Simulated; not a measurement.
# 5-layer 1T-HfS2 (AA) in a perpendicular field, part 2 of 4

Wanted: the out-of-plane response of the 5-layer 1T-HfS2 (AA). A positive field points along +c.

Plane-wave DFT, PBE-D3(BJ), built-in PAW.

So far. Step 2 (Relaxation): The lattice constant a goes from 3.640 to 3.608 Å.

### Step 3. Atoms held, field 0, start network

A sawtooth potential applies the field, turning back in the middle of the vacuum. With the dipole correction the typed value is the field outside the slab. The induced dipole is small, so the SCF threshold is tight.

The cell differs from the one that the last finished run ended in (c 87.161 → 44.013 Å).

input.yaml reads:

```yaml
crystal:
  lattice:
    - [3.6083428838, 0.0, 0.0]
    - [-1.8041714419, 3.1249166029, 0.0]
    - [0.0, 0.0, 44.0134546682]
  atoms:
    - { symbol: S, position: [0.6666666667, 0.3333333333, 0.2044829261] }
    - { symbol: Hf, position: [0.0, 0.0, 0.2376419658] }
    - { symbol: S, position: [0.3333333333, 0.6666666667, 0.2707253465] }
    - { symbol: S, position: [0.6666666667, 0.3333333333, 0.3358654904] }
    - { symbol: Hf, position: [0.0, 0.0, 0.3689328898] }
    - { symbol: S, position: [0.3333333333, 0.6666666667, 0.4019975782] }
    - { symbol: S, position: [0.6666666667, 0.3333333333, 0.4669369961] }
    - { symbol: Hf, position: [0.0, 0.0, 0.5] }
    - { symbol: S, position: [0.3333333333, 0.6666666667, 0.5330630039] }
    - { symbol: S, position: [0.6666666667, 0.3333333333, 0.5980024218] }
    - { symbol: Hf, position: [0.0, 0.0, 0.6310671102] }
    - { symbol: S, position: [0.3333333333, 0.6666666667, 0.6641345096] }
    - { symbol: S, position: [0.6666666667, 0.3333333333, 0.7292746535] }
    - { symbol: Hf, position: [0.0, 0.0, 0.7623580342] }
    - { symbol: S, position: [0.3333333333, 0.6666666667, 0.7955170739] }
kpoints:
  mp_grid: { grid: [18, 18, 1] }
  band_path:
    path: [[0, 0, 0], [0.5, 0, 0], [0.33333333, 0.33333333, 0], [0, 0, 0]]
    npoints: 16
hamiltonian:
  xc: pbe
  dispersion: d3bj
scf:
  occupations: { method: fermi_dirac, width: 0.05 }
  convergence: { dr2_threshold: 1.0e-10 }
efield:
  axis: 3
  dipole_correction: true
  ramp_position: 0.97
  ramp_width: 0.06
  amplitude: 0
output:
  dos: { projected: true, e_range: [-6, 5] }
  bader: true
  write_potential: true
  write_density: true
  volumetric_format: npy
  elf: true
```

Launch:

```console
dft run input.yaml --threads 4 --pin off --max-ram 12288MiB --backend cpu --events-out ev --progress --plain --runs-dir out
```

Numbers of over 12 decimals in the logs are rounded to 6 here.

The program printed:

```text
[...]
Crystal: 15 atoms, lattice volume = 496.286 Å³
Basis set: ecut = 420 eV, 9603 PW (Γ)
Bands: 114, of which v1, the nominal top of the filled ones, is band 95 counted from 1 (94 counted from 0)
Symmetry: 6 space group operations
k-points: 37 of 324 (time reversal used)
[...]
SCF iter   1: F=—  HF=-87655.528210 eV  |F-HF|=—  |Δ(HF+E_count)|=         —  Δρ=1.23e-3  dr2=1.01e-2  ethr=1.77e-3  p=0.000 e·Å  D=1.16e-13 V/Å  ΔV_dip=-0.00 eV  dr2_dipole=2.62e-8  V_vac-E_F(+/−)=5.69/5.69 eV  ⟨swp⟩=6.7  Hψ=16460  notcnv=0  defer=65
efield: sawtooth ramp at fractional position 0.9700 (set: `efield.ramp_position`, or a place that a band, a saddle search or an elastic batch's reference lends), width 0.0600; the density the first Hamiltonian is built on has a dipole p = 0.000 e·Å; the dipole correction subtracts the counter field D = 1.16e-13 V/Å, which shifts the + side's vacuum level by -0.00 eV against the − side's; the planar-averaged density in the ramp window peaks in size at 1.9e-5 e/Å³
[...]
SCF iter   2: F=—  HF=-87655.523552 eV  |F-HF|=—  |Δ(HF+E_count)|=   4.66e-3  Δρ=6.96e-4  dr2=1.88e-3  ethr=5.30e-6  p=-0.000 e·Å  D=-1.97e-5 V/Å  ΔV_dip=0.00 eV  dr2_dipole=4.10e-8  V_vac-E_F(+/−)=5.75/5.75 eV  ⟨swp⟩=2.9  Hψ=9905  notcnv=0  defer=118
[...]
SCF iter  11: F=-87655.525207 eV  HF=-87655.525207 eV  |F-HF|=1.46e-11  |Δ(HF+E_count)|=  5.38e-10  Δρ=9.42e-8  dr2=6.18e-11  ethr=1.00e-12  p=0.000 e·Å  D=6.53e-8 V/Å  ΔV_dip=-0.00 eV  dr2_dipole=6.96e-13  V_vac-E_F(+/−)=5.73/5.73 eV  ⟨swp⟩=12.0  Hψ=18606  notcnv=0
SCF 1 converged in 11 iterations: F = -87655.525207 eV  dr2 = 6.18e-11
[...]
NSCF: frozen V_eff on 49 k-points
efield: sawtooth ramp at fractional position 0.9700 (kept from the solve that this one continues, or follows in the run), width 0.0600; the density the first Hamiltonian is built on has a dipole p = 0.000 e·Å; the dipole correction subtracts the counter field D = 6.53e-8 V/Å, which shifts the + side's vacuum level by -0.00 eV against the − side's; the planar-averaged density in the ramp window peaks in size at 3.3e-8 e/Å³
[...]
SCF converged after 11 iterations
Free energy (F): -87655.525207 eV
[...]
Internal energy: -87655.525201 eV  (E = F + TS)
E sigma→0 (E₀):  -87655.525204 eV
Entropy (-TS):   -0.000006 eV (-0.000 meV/atom)
Fermi energy:    4.589917 eV
Dipole field:    D = -0.000001 V/Å  (p = -0.000002 e·Å, saw-weighted, corrected)
Work function:   Φ+ = 5.7338 eV   Φ− = 5.7338 eV
Levels:          The Fermi level and band energies are counted from a zero that moves with the ramp; work functions are not
[...]
--- Band table (eV; the first three rows and the last of 37) ---
  k-point 0: bands = [... 91 lower, 4.0012, 4.0212, 4.0212, 4.0506, 6.0040, 6.0040, 6.0191, 6.0191, ... 15 higher]
  k-point 1: bands = [... 91 lower, 3.8605, 3.9071, 3.9304, 4.0699, 6.0255, 6.0428, 6.0633, 6.0798, ... 15 higher]
  k-point 2: bands = [... 91 lower, 3.6832, 3.7117, 3.7992, 4.0634, 5.9880, 6.0074, 6.0285, 6.0428, ... 15 higher]
  k-point 36: bands = [... 91 lower, 2.2225, 2.2225, 2.2854, 2.3932, 6.7051, 6.7552, 6.8149, 6.8658, ... 15 higher]
--- Bader charges: 15 sites ---
  site symbol  charge [e]  shift [e]
     0      S     -1.0662     0.0003
     1     Hf      2.1297     0.0007
     2      S     -1.0635     0.0003
     3      S     -1.0626     0.0003
     4     Hf      2.1251     0.0006
     5      S     -1.0625     0.0003
     6      S     -1.0625     0.0003
     7     Hf      2.1250     0.0006
     8      S     -1.0625     0.0003
     9      S     -1.0625     0.0003
    10     Hf      2.1251     0.0006
    11      S     -1.0626     0.0003
    12      S     -1.0635     0.0003
    13     Hf      2.1297     0.0007
    14      S     -1.0662     0.0003
  estimated error of the sums over rays = 8.8e-4 e
```

Run time: 3.4 min. Hardware: 4 threads of Arm Neoverse V1, shared host; peak memory 3 GiB; 14 min of CPU time.

The column dr2 measures how far the density is from self-consistency, as an energy; F and HF (Harris–Foulkes) agree once it is small.

This step gave:

| Item | Value |
| --- | --- |
| dipole along the normal | -1.78e-6 e·Å |
| gap along the path | 1.009 eV |
| smallest direct gap along the path | 1.840 eV |
| ionisation energy, upper face | 6.250 eV |
| electron affinity, upper face | 5.241 eV |
| gap, the smaller of path and mesh | 1.009 eV |

Running mean over a fixed 2.8 Å (it still follows the layers) of the planar mean; the ramp of the sawtooth is left out. Electron's electrostatic potential energy less the Fermi level against z:

z (Å), electron's electrostatic potential energy less the Fermi level (eV) and a bar from the least value:
```
        4       5.73 ##############################
        5       5.73 ##############################
        6       5.71 ##############################
        7       5.04 ############################
        8       1.36 ####################
        9      -3.58 ##########
       10      -7.59 #
       11      -7.50 #
       12      -3.21 ##########
       13       0.41 ##################
       14      -0.17 #################
       15      -4.88 #######
       16      -7.83 
       17      -7.00 ##
       18      -2.04 #############
       19       0.55 ###################
       20      -0.95 ###############
       21      -6.05 ####
       22      -7.90 
       23      -6.11 ####
       24      -1.00 ###############
       25       0.55 ###################
       26      -1.98 #############
       27      -6.97 ##
       28      -7.84 
       29      -4.95 ######
       30      -0.21 #################
       31       0.43 ##################
       32      -3.14 ##########
       33      -7.48 #
       34      -7.61 #
       35      -3.65 #########
       36       1.31 ####################
       37       5.02 ############################
       38       5.70 ##############################
       39       5.73 ##############################
       40       5.73 ##############################
```

The density of states has structure finer than the step of the table below, so its rows give means over 0.25 eV, whole bins alone (the curve runs from -6 to 2.49 eV). Peaks (eV: height): -4.070: 24.9, -3.080: 43.8, -2.970: 36.4, -2.860: 29.7, -2.770: 24.3, -2.440: 17.2, -1.700: 16.6.

Table of density of states by energy, zero at the Fermi level of the run, which the smearing sets inside the gap; means over each step:

```csv
energy (eV),density of states (states/eV a cell)
-5.75,0
-5.50,1.89
-5.25,5.87
-5.00,7.48
-4.75,11.4
-4.50,9.11
-4.25,14.0
-4.00,15.9
-3.75,11.8
-3.50,9.68
-3.25,19.0
-3.00,30.7
-2.75,20.1
-2.50,12.4
-2.25,10.8
-2.00,14.6
-1.75,15.5
-1.50,12.6
-1.25,8.23
-1.00,5.28
-0.75,3.90
-0.50,0.570
-0.25,0
0.00,0
0.25,0
0.50,0.781
0.75,5.21
1.00,6.08
1.25,7.22
1.50,11.7
1.75,7.68
2.00,7.51
2.25,6.07
```

Projected DOS per atom over height of the atomic layer and energy from the Fermi level. Layers: S Hf S S Hf S S Hf S S Hf S S Hf S from below.

Values in states/eV, 22 rows by 15 columns, each cell a mean:
```
0.16 0.98 0.15 0.14 0.91 0.14 0.14 0.91 0.14 0.14 0.91 0.14 0.15 0.98 0.16
0.14 1.12 0.13 0.13 1.14 0.13 0.13 1.14 0.13 0.13 1.14 0.13 0.13 1.12 0.14
0.19 1.61 0.18 0.19 1.65 0.19 0.19 1.65 0.19 0.19 1.65 0.19 0.18 1.61 0.19
0.15 0.95 0.15 0.15 0.96 0.15 0.15 0.97 0.15 0.15 0.96 0.15 0.15 0.95 0.15
0.10 0.64 0.10 0.10 0.65 0.10 0.10 0.65 0.10 0.10 0.65 0.10 0.10 0.64 0.10
0.00 0.01 0.00 0.00 0.02 0.00 0.00 0.02 0.00 0.00 0.02 0.00 0.00 0.01 0.00
0.00 0.00 0.00 0.00 0.00 0.00 0.00 0.00 0.00 0.00 0.00 0.00 0.00 0.00 0.00
0.03 0.00 0.02 0.07 0.00 0.07 0.09 0.00 0.09 0.07 0.00 0.07 0.02 0.00 0.03
0.34 0.04 0.33 0.39 0.04 0.39 0.31 0.05 0.31 0.39 0.04 0.39 0.33 0.04 0.34
0.82 0.12 0.82 0.67 0.14 0.66 0.72 0.13 0.72 0.66 0.14 0.67 0.82 0.12 0.82
1.26 0.26 1.26 1.22 0.26 1.22 1.18 0.26 1.18 1.22 0.26 1.22 1.26 0.26 1.26
1.37 0.30 1.26 1.26 0.33 1.26 1.30 0.32 1.30 1.26 0.33 1.26 1.26 0.30 1.37
0.87 0.34 0.85 1.00 0.38 0.98 0.98 0.38 0.98 0.98 0.38 1.00 0.85 0.34 0.87
1.50 0.83 1.48 1.42 0.80 1.41 1.41 0.80 1.41 1.41 0.80 1.42 1.48 0.83 1.50
1.76 1.69 1.82 1.75 1.63 1.77 1.79 1.65 1.79 1.77 1.63 1.75 1.82 1.69 1.76
0.89 0.54 0.55 0.80 0.59 0.74 0.74 0.57 0.74 0.74 0.59 0.80 0.55 0.54 0.89
1.31 0.73 1.06 0.83 0.57 0.90 0.89 0.58 0.89 0.90 0.57 0.83 1.06 0.73 1.31
0.78 0.61 1.02 1.12 0.66 1.14 1.11 0.65 1.11 1.14 0.66 1.12 1.02 0.61 0.78
0.58 0.65 0.88 0.78 0.63 0.74 0.77 0.65 0.77 0.74 0.63 0.78 0.88 0.65 0.58
0.37 0.46 0.49 0.51 0.51 0.51 0.49 0.50 0.49 0.51 0.51 0.51 0.49 0.46 0.37
0.15 0.20 0.18 0.22 0.27 0.23 0.23 0.27 0.23 0.23 0.27 0.22 0.18 0.20 0.15
0.00 0.00 0.00 0.00 0.00 0.00 0.00 0.00 0.00 0.00 0.00 0.00 0.00 0.00 0.00
```
Columns: height of the atomic layer (Å) from 9 to 35.0 (not evenly spaced); rows upwards: energy from the Fermi level (eV) from -5.96 to 2.41.

The electronic bands at the labelled points (eV, zero at the Fermi level of the run, which the smearing sets inside the gap):

| point | band 92 | band 93 | band 94 | band 95 | band 96 | band 97 | band 98 | band 99 |
| --- | --- | --- | --- | --- | --- | --- | --- | --- |
| Γ | -0.59 | -0.57 | -0.57 | -0.54 | 1.41 | 1.41 | 1.43 | 1.43 |
| halfway | -1.37 | -1.20 | -1.01 | -0.87 | 0.98 | 0.99 | 1.01 | 1.03 |
| M | -1.64 | -1.60 | -1.55 | -1.43 | 0.49 | 0.54 | 0.58 | 0.61 |
| halfway | -2.13 | -2.00 | -1.86 | -1.76 | 1.30 | 1.37 | 1.45 | 1.52 |
| K | -2.37 | -2.37 | -2.30 | -2.20 | 2.12 | 2.17 | 2.23 | 2.28 |
| halfway | -1.31 | -1.24 | -1.18 | -1.14 | 1.64 | 1.69 | 1.74 | 1.80 |
| Γ | -0.59 | -0.57 | -0.57 | -0.54 | 1.41 | 1.41 | 1.43 | 1.43 |

Valence density in the ca plane at fractional y = 0.000, with atoms of Hf within 0.2 Å of it. It is the smooth field of the valence electrons, not physical close to the nuclei.

Ten steps, logarithmic in the rise over the least value, from '0' (0 e/Å³) to '9' (31 e/Å³), each cell a mean:
```
00000000000000000000015898410000000002689741
00000000000000000000012565210000000001356421
00000000000000000001111121111000000111112111
00000000000000000001111101111100001111110111
00000000000000000001111101111100001111100111
00000000000000000001111111111100000111111111
00000000000000000000111333111000000011233211
00000000000000000000014676310000000001477631
00000000000000000000025898510000000002699841
```
Columns run along c (16.0 Å, from fractional 0.04 to 0.40 of the cell), rows up along a (3.6 Å). Atoms in or near the plane, at fractional coordinates: Hf at (0.24, 0.00), Hf at (0.37, 0.00).

ELF in the ca plane at fractional y = 0.000, with atoms of Hf within 0.2 Å of it. It is the smooth field of the valence electrons, not physical close to the nuclei.

Values, 5 rows by 16 columns, each cell a mean:
```
0.00 0.00 0.00 0.00 0.00 0.01 0.08 0.16 0.64 0.51 0.15 0.03 0.10 0.22 0.75 0.34
0.00 0.00 0.00 0.00 0.00 0.06 0.43 0.63 0.25 0.32 0.64 0.17 0.44 0.56 0.20 0.44
0.00 0.00 0.00 0.00 0.00 0.12 0.60 0.77 0.38 0.50 0.76 0.24 0.57 0.73 0.28 0.65
0.00 0.00 0.00 0.00 0.00 0.04 0.32 0.51 0.29 0.30 0.52 0.12 0.35 0.43 0.30 0.35
0.00 0.00 0.00 0.00 0.00 0.00 0.04 0.11 0.72 0.58 0.09 0.02 0.06 0.22 0.81 0.38
```
Columns run along c (16.0 Å, from fractional 0.04 to 0.40 of the cell), rows up along a (3.6 Å). Atoms in or near the plane, at fractional coordinates: Hf at (0.24, 0.00), Hf at (0.37, 0.00).

Electrostatic potential energy in the ca plane at fractional y = 0.000, with atoms of Hf within 0.2 Å of it. With pseudopotentials it is smooth inside the atoms' cores, unlike the true potential.

Values in eV, 5 rows by 16 columns, each cell a mean:
```
 10  10  10  10  10  10   9   2 -28 -22   5  10   9  -4 -32 -13
 10  10  10  10  10  10   9   5  -2   0   6   9   8   4  -4   2
 10  10  10  10  10  10   8   4   5   5   4   9   7   4   5   4
 10  10  10  10  10  10   9   5  -8  -5   6   9   8   2 -11  -1
 10  10  10  10  10  10   9   1 -30 -25   5  10   9  -7 -34 -16
```
Columns run along c (16.0 Å, from fractional 0.04 to 0.40 of the cell; values clipped at the 3rd and 97th percentile), rows up along a (3.6 Å). Atoms in or near the plane, at fractional coordinates: Hf at (0.24, 0.00), Hf at (0.37, 0.00).

The gap is 1.01 eV, with the valence edge 6.25 eV and the conduction edge 5.24 eV under the upper vacuum level. Spin-orbit coupling, left out in this run, matters for the bands of elements this heavy.

### Step 4. Atoms held, field 0.03 V/Å

input.yaml: that of step 3 with these lines changed.

```diff
@@ -37,6 +37,4 @@
   ramp_width: 0.06
-  amplitude: 0
+  amplitude: 0.03
 output:
-  dos: { projected: true, e_range: [-6, 5] }
-  bader: true
   write_potential: true
@@ -44,2 +42 @@
   volumetric_format: npy
-  elf: true
```

The program printed:

```text
[...]
Crystal: 15 atoms, lattice volume = 496.286 Å³
Basis set: ecut = 420 eV, 9603 PW (Γ)
Bands: 114, of which v1, the nominal top of the filled ones, is band 95 counted from 1 (94 counted from 0)
Symmetry: 6 space group operations
k-points: 37 of 324 (time reversal used)
[...]
k-point 0: bands = [... 91 lower, 3.9924, 4.0531, 4.0585, 4.0585, 5.9734, 5.9734, 5.9998, 5.9998, ... 15 higher]
  k-point 1: bands = [... 91 lower, 3.8523, 3.8989, 3.9651, 4.0730, 5.9963, 6.0259, 6.0533, 6.0865, ... 15 higher]
  k-point 2: bands = [... 91 lower, 3.6760, 3.7427, 3.7990, 4.0669, 5.9591, 5.9893, 6.0170, 6.0502, ... 15 higher]
  k-point 36: bands = [... 91 lower, 2.2317, 2.2433, 2.2834, 2.4032, 6.6891, 6.7524, 6.8096, 6.8617, ... 15 higher]
[key lines of the parts left out:]
SCF converged after 15 iterations
Free energy (F): -87655.525874 eV
Fermi energy:    4.585796 eV
Dipole field:    D = 0.016224 V/Å  (p = 0.044496 e·Å, saw-weighted, corrected)
```

It took 3.3 min on 4 threads; peak memory 2.9 GiB; 13 min of CPU time.

The dipole is 0.0445 e·Å, and the gap 0.986 eV.

### Step 5. Single point, field -0.03 V/Å

input.yaml: that of step 4 with these lines changed.

```diff
@@ -37,3 +37,3 @@
   ramp_width: 0.06
-  amplitude: 0.03
+  amplitude: -0.03
 output:
```

The program printed:

```text
[...]
Crystal: 15 atoms, lattice volume = 496.286 Å³
Basis set: ecut = 420 eV, 9603 PW (Γ)
Bands: 114, of which v1, the nominal top of the filled ones, is band 95 counted from 1 (94 counted from 0)
Symmetry: 6 space group operations
k-points: 37 of 324 (time reversal used)
[...]
k-point 0: bands = [... 91 lower, 3.9924, 4.0531, 4.0585, 4.0585, 5.9734, 5.9734, 5.9998, 5.9998, ... 15 higher]
  k-point 1: bands = [... 91 lower, 3.8523, 3.8989, 3.9651, 4.0730, 5.9963, 6.0259, 6.0533, 6.0865, ... 15 higher]
  k-point 2: bands = [... 91 lower, 3.6760, 3.7427, 3.7990, 4.0669, 5.9591, 5.9893, 6.0170, 6.0502, ... 15 higher]
  k-point 36: bands = [... 91 lower, 2.2317, 2.2433, 2.2834, 2.4032, 6.6891, 6.7524, 6.8096, 6.8617, ... 15 higher]
[key lines of the parts left out:]
SCF converged after 15 iterations
Free energy (F): -87655.525874 eV
Fermi energy:    4.585796 eV
Dipole field:    D = -0.016223 V/Å  (p = -0.044495 e·Å, saw-weighted, corrected)
```

It took 3.2 min on 4 threads; peak memory 2.9 GiB.

The dipole is -0.0445 e·Å, and the gap 0.986 eV.

### Step 6. Single point, field 0.15 V/Å

input.yaml: that of step 5 with these lines changed.

```diff
@@ -37,3 +37,3 @@
   ramp_width: 0.06
-  amplitude: -0.03
+  amplitude: 0.15
 output:
```

The program printed:

```text
[...]
Crystal: 15 atoms, lattice volume = 496.286 Å³
Basis set: ecut = 420 eV, 9603 PW (Γ)
Bands: 114, of which v1, the nominal top of the filled ones, is band 95 counted from 1 (94 counted from 0)
Symmetry: 6 space group operations
k-points: 37 of 324 (time reversal used)
[...]
k-point 0: bands = [... 91 lower, 4.0859, 4.1081, 4.2812, 4.2812, 5.7435, 5.7435, 5.8786, 5.8786, ... 15 higher]
  k-point 1: bands = [... 91 lower, 3.9891, 4.0147, 4.1430, 4.1850, 5.7688, 5.8648, 5.9047, 5.9997, ... 15 higher]
  k-point 2: bands = [... 91 lower, 3.7609, 3.8026, 3.9580, 4.1412, 5.7311, 5.8681, 6.0155, 6.1622, ... 15 higher]
  k-point 36: bands = [... 91 lower, 2.3049, 2.3879, 2.4374, 2.5489, 6.5008, 6.6511, 6.7976, 6.9498, ... 15 higher]
[key lines of the parts left out:]
SCF converged after 15 iterations
Free energy (F): -87655.541904 eV
Fermi energy:    4.553332 eV
Dipole field:    D = 0.081281 V/Å  (p = 0.222925 e·Å, saw-weighted, corrected)
```

Wall time 3.3 min (4 threads); peak memory 2.9 GiB; 13 min of CPU time.

The dipole is 0.223 e·Å, and the gap 0.578 eV.

### Step 7. Single point, field 0.25 V/Å

input.yaml: that of step 6 with these lines changed.

```diff
@@ -37,3 +37,3 @@
   ramp_width: 0.06
-  amplitude: 0.15
+  amplitude: 0.25
 output:
```

The program printed:

```text
[...]
Crystal: 15 atoms, lattice volume = 496.286 Å³
Basis set: ecut = 420 eV, 9603 PW (Γ)
Bands: 114, of which v1, the nominal top of the filled ones, is band 95 counted from 1 (94 counted from 0)
Symmetry: 6 space group operations
k-points: 37 of 324 (time reversal used)
[...]
k-point 0: bands = [... 91 lower, 4.1554, 4.1713, 4.4261, 4.4261, 5.5964, 5.5964, 5.8052, 5.8052, ... 15 higher]
  k-point 1: bands = [... 91 lower, 4.0583, 4.1370, 4.2315, 4.3294, 5.6217, 5.7176, 5.8312, 5.9262, ... 15 higher]
  k-point 2: bands = [... 91 lower, 3.8204, 3.8296, 4.1015, 4.2209, 5.5837, 5.7946, 6.0141, 6.0147, ... 15 higher]
  k-point 36: bands = [... 91 lower, 2.3532, 2.5095, 2.5832, 2.6704, 6.3602, 6.5772, 6.7960, 7.0192, ... 15 higher]
[key lines of the parts left out:]
SCF converged after 16 iterations
Free energy (F): -87655.571849 eV
Fermi energy:    4.545818 eV
Dipole field:    D = 0.137829 V/Å  (p = 0.378018 e·Å, saw-weighted, corrected)
```

Wall time 3.4 min (4 threads); peak memory 2.9 GiB.

The dipole is 0.378 e·Å, and the gap 0.289 eV.

### Step 8. Single point, field -0.25 V/Å

input.yaml: that of step 7 with these lines changed.

```diff
@@ -37,4 +37,6 @@
   ramp_width: 0.06
-  amplitude: 0.25
+  amplitude: -0.25
 output:
+  dos: { projected: true, e_range: [-6, 5] }
+  bader: true
   write_potential: true
@@ -42 +44,2 @@
   volumetric_format: npy
+  elf: true
```

The program printed:

```text
[...]
Crystal: 15 atoms, lattice volume = 496.286 Å³
Basis set: ecut = 420 eV, 9603 PW (Γ)
Bands: 114, of which v1, the nominal top of the filled ones, is band 95 counted from 1 (94 counted from 0)
Symmetry: 6 space group operations
k-points: 37 of 324 (time reversal used)
[...]
1     Hf      2.1298     0.0007
     2      S     -1.0694     0.0003
     3      S     -1.0563     0.0003
     4     Hf      2.1250     0.0006
     5      S     -1.0685     0.0003
     6      S     -1.0563     0.0003
     7     Hf      2.1249     0.0006
[...]
11      S     -1.0687     0.0003
    12      S     -1.0575     0.0003
    13     Hf      2.1290     0.0007
    14      S     -1.0779     0.0003
  estimated error of the sums over rays = 9.4e-4 e
[key lines of the parts left out:]
SCF converged after 16 iterations
Free energy (F): -87655.571849 eV
Fermi energy:    4.545818 eV
Dipole field:    D = -0.137829 V/Å  (p = -0.378018 e·Å, saw-weighted, corrected)
```

Wall time 4 min (4 threads); peak memory 3 GiB; 16 min of CPU time.

The dipole is -0.378 e·Å, and the gap 0.289 eV.

[end of part 2 of 4]

[Logs are printed without paths, hosts, clocks, repeated set-up lines and the standing remarks that a program may print on its own settings, such as how far it seeks lower states.]

[Hosts, paths, dates, database ids (printed as entryN), source tags and the programs' standing remarks are cut or masked in the printed files.]

[Maps of the electrostatic potential energy from the program leave out the sawtooth potential of an applied field or a dipole correction, so their vacuum need not be flat; planar profiles and work functions include it.]

[The density of states shown here was stored with 400 of the rows of the run's finer table, so its peaks can read low, often by over a quarter, or be missed, and its means over a window can be off by a tenth or more.]
